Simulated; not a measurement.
```json
{"subject": "Simulated STM of Rh(111)-c(4x2)-Bi surface alloy", "lattice_ang": [[5.374, 0.0, 0.0], [0.0, 4.654, 0.0], [0.0, 0.0, 23.9778]], "atoms": [["Rh", 0.0, 0.0, 0.3545], ["Rh", 0.25, 0.5, 0.3545], ["Rh", 0.5, 0.0, 0.3545], ["Rh", 0.75, 0.5, 0.3545], ["Rh", 0.0, 0.6667, 0.446], ["Rh", 0.25, 0.1667, 0.446], ["Rh", 0.5, 0.6667, 0.446], ["Rh", 0.75, 0.1667, 0.446], ["Rh", 0.9983, 0.3318, 0.534], ["Rh", 0.25, 0.8348, 0.5337], ["Rh", 0.5017, 0.3318, 0.534], ["Rh", 0.75, 0.8294, 0.5351], ["Rh", 0.0091, 0.0016, 0.6227], ["Rh", 0.25, 0.5061, 0.6233], ["Rh", 0.4909, 0.0016, 0.6227], ["Bi", 0.75, 0.5031, 0.6492]], "method": "plane-wave DFT, LDA, built-in PAW; Tersoff-Hamann images (and 1 further level or step)", "program": "unnamed code", "settings_of_one_run": "cutoff 420 eV, 12×14×1 k-mesh, Fermi-Dirac occupations, smearing width 0.05 eV, surface Rh(111)-c(4x2)-Bi surface alloy, biases (-0.05, -0.4, -1.2, 0.05, 0.4, 1.2) V, heights (3, 5) Å", "cost": "4 runs, 12 min in all on 4 threads of Arm Neoverse V2, shared host (the runs of this entry)", "notes": "The program’s warnings: xc potential rough in thin density. Windows of 0.1 eV or less hold few states of the mesh, so their images are sensitive to sampling. The in-plane cell was held at the value typed in, not relaxed. Spin-orbit coupling is left out, which matters for the bands of elements this heavy.", "results": {"work_function": "4.61 eV", "filled_states_sample_bias_minus_0p05_v_setpoint_the_mean_density_at_3_a": "corrugation 1.0 Å, highest over Bi", "filled_states_sample_bias_minus_0p05_v_setpoint_the_mean_density_at_5_a": "corrugation 0.62 Å, highest over Bi", "filled_states_sample_bias_minus_0p4_v_setpoint_the_mean_density_at_3_a": "corrugation 0.50 Å, highest over Bi", "filled_states_sample_bias_minus_0p4_v_setpoint_the_mean_density_at_5_a": "corrugation 0.22 Å, highest over Bi", "filled_states_sample_bias_minus_1p2_v_setpoint_the_mean_density_at_3_a": "corrugation 0.43 Å, highest over Bi", "filled_states_sample_bias_minus_1p2_v_setpoint_the_mean_density_at_5_a": "corrugation 0.20 Å, highest over Bi", "empty_states_sample_bias_plus_0p05_v_setpoint_the_mean_density_at_3_a": "corrugation 0.64 Å, highest over Bi", "empty_states_sample_bias_plus_0p05_v_setpoint_the_mean_density_at_5_a": "corrugation 0.30 Å, highest over Bi", "empty_states_sample_bias_plus_0p4_v_setpoint_the_mean_density_at_3_a": "corrugation 0.68 Å, highest over Bi", "empty_states_sample_bias_plus_0p4_v_setpoint_the_mean_density_at_5_a": "corrugation 0.33 Å, highest over Bi", "empty_states_sample_bias_plus_1p2_v_setpoint_the_mean_density_at_3_a": "corrugation 0.53 Å, highest over Bi", "empty_states_sample_bias_plus_1p2_v_setpoint_the_mean_density_at_5_a": "corrugation 0.20 Å, highest over Bi"}}
```

[Logs are printed without paths, hosts, clocks, repeated set-up lines and the standing remarks that a program may print on its own settings, such as how far it seeks lower states.]

[Hosts, paths, dates, database ids (printed as entryN), source tags and the programs' standing remarks are cut or masked in the printed files.]
